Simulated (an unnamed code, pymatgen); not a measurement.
# KAl3: how the pattern answers vacancies on the K site 1

Space group P6_3/mmc (no. 194), a = 7.7233 Å, c = 4.4271 Å.

```
site  atom       x       y    z
  2d     K     1/3     2/3  3/4
  6h    Al  0.1204  0.8796  1/4
```

The structure is made up (other elements in a known structure type) and was relaxed with DFT (r2SCAN) in that symmetry; it need not be stable.

Calculated pattern (pymatgen): kinematic powder X-ray diffraction, neutral independent atoms without anomalous dispersion, Lorentz-polarisation factor of an unpolarised beam without monochromator, no thermal factor.

Radiation: Cu Kα1 X-rays, λ = 1.54056 Å; lines of intensity 0.1 or more. Sites are counted in the order of the table. The series: vacancies on the K site 1. At x = 0.3 the mixed sites hold 0.7 K (multiplicity 2), and the other members scale with x.

The cell is held, so positions stay and only intensities move (strongest line of each pattern = 100).

```csv
2θ (°),hkl,x = 0,0.05,0.3
13.23,100,33.2,38.0,71.2
23.01,110,20.8,19.1,10.7
24.09,101,21.5,19.4,9.4
26.63,200,25.1,24.9,24.1
33.55,201,100.0,100.0,100.0
35.48,210,27.8,27.8,27.7
40.42,300,<0.1,<0.1,0.7
40.73,002,18.8,19.0,19.9
41.08,211,0.2,0.4,3.7
43.01,102,2.9,3.4,6.3
45.52,301,25.7,26.8,33.4
47.02,220,8.1,7.9,6.6
47.29,112,4.8,4.4,2.5
49.07,310,2.7,2.6,2.0
49.33,202,8.1,8.1,7.9
53.51,311,30.2,29.9,28.4
54.86,400,3.4,3.4,3.4
55.10,212,14.3,14.3,14.4
58.73,302,<0.1,<0.1,0.6
59.00,401,1.0,0.9,0.3
60.26,320,4.2,4.6,7.1
63.71,410,3.0,2.8,1.9
63.93,222,6.0,5.8,4.9
64.18,321,3.5,3.3,2.1
64.62,103,0.9,0.8,0.4
65.61,312,2.1,2.0,1.6
67.52,411,1.3,1.3,1.7
69.58,203,10.5,10.6,10.7
70.31,500,2.2,2.2,2.3
70.52,402,3.1,3.1,3.1
73.51,330,8.0,8.1,8.4
73.96,501,0.9,1.1,2.2
74.37,213,0.1,0.2,0.8
75.09,420,0.4,0.4,0.8
75.30,322,4.5,4.9,7.4
77.51,303,5.2,5.5,6.8
78.42,412,3.1,2.9,2.0
78.65,421,1.5,1.4,0.8
79.76,510,1.9,1.9,1.8
83.27,511,10.4,10.4,10.4
83.67,313,7.7,7.6,7.3
84.57,502,2.6,2.6,2.7
```

Among lines that reach an intensity of 2 and stay in both lists, at x = 0.3 211 rises most in proportion (0.2 to 3.7) and 101 falls most (21.5 to 9.4). Each list is scaled to its own strongest line, so a change of that line moves all others; ratios of lines are what counts.

Q: Read x from I(211) = 1.25, I(101) = 15.24.

The ratio I(211)/I(101) runs 0.008 at 0, 0.021 at 0.05, 0.393 at 0.3. The sample's 0.082 interpolates to 0.166 on a logarithmic scale of the ratio; the value used was 0.15, and the gap shows how far the curve bends between the points.

The same ends with neutrons of λ = 2.0775 Å (isotropic B of 1.02 Å² (K) and 0.88 Å² (Al)), 2θ from 5° to 80°, the lines of either list (24 at most); a dash means under 0.1:

| 2θ (°) | hkl | x = 0 | 0.3 |
| --- | --- | --- | --- |
| 17.87 | 100 | 38.0 | 63.1 |
| 31.21 | 110 | 8.0 | 3.4 |
| 32.69 | 101 | 7.2 | 2.2 |
| 36.19 | 200 | 19.7 | 19.1 |
| 45.82 | 201 | 100.0 | 100.0 |
| 48.52 | 210 | 29.4 | 29.3 |
| 55.54 | 300 | 0.7 | 2.9 |
| 55.97 | 002 | 24.5 | 25.6 |
| 56.48 | 211 | 4.1 | 12.4 |
| 59.25 | 102 | 7.8 | 13.0 |
| 62.89 | 301 | 46.3 | 57.0 |
| 65.09 | 220 | 10.1 | 8.2 |
| 65.49 | 112 | 4.0 | 1.7 |
| 68.10 | 310 | 3.3 | 2.5 |
| 68.49 | 202 | 12.6 | 12.2 |
| 74.76 | 311 | 51.4 | 48.1 |
| 76.81 | 400 | 6.3 | 6.3 |
| 77.18 | 212 | 27.0 | 27.0 |

Measured cost of this study's runs, whether or not they are used above (KAl3), all on 4 threads of Arm Neoverse N1, shared host:

| program | run | level | atoms | k-mesh | cutoff | runs | wall time |
| --- | --- | --- | --- | --- | --- | --- | --- |
| pymatgen | X-ray powder pattern | – | – | – | – | 3 | 1.9 to 2 s each |
| pymatgen | neutron powder pattern | – | – | – | – | 1 | 2 s |
| unnamed code | cell relaxation | r2SCAN | 8 | 5×5×5 | 500 eV | 1 | 61 s |

[Logs are printed without paths, hosts, clocks, repeated set-up lines and the standing remarks that a program may print on its own settings, such as how far it seeks lower states.]

[A formula made up here can match a known compound.]
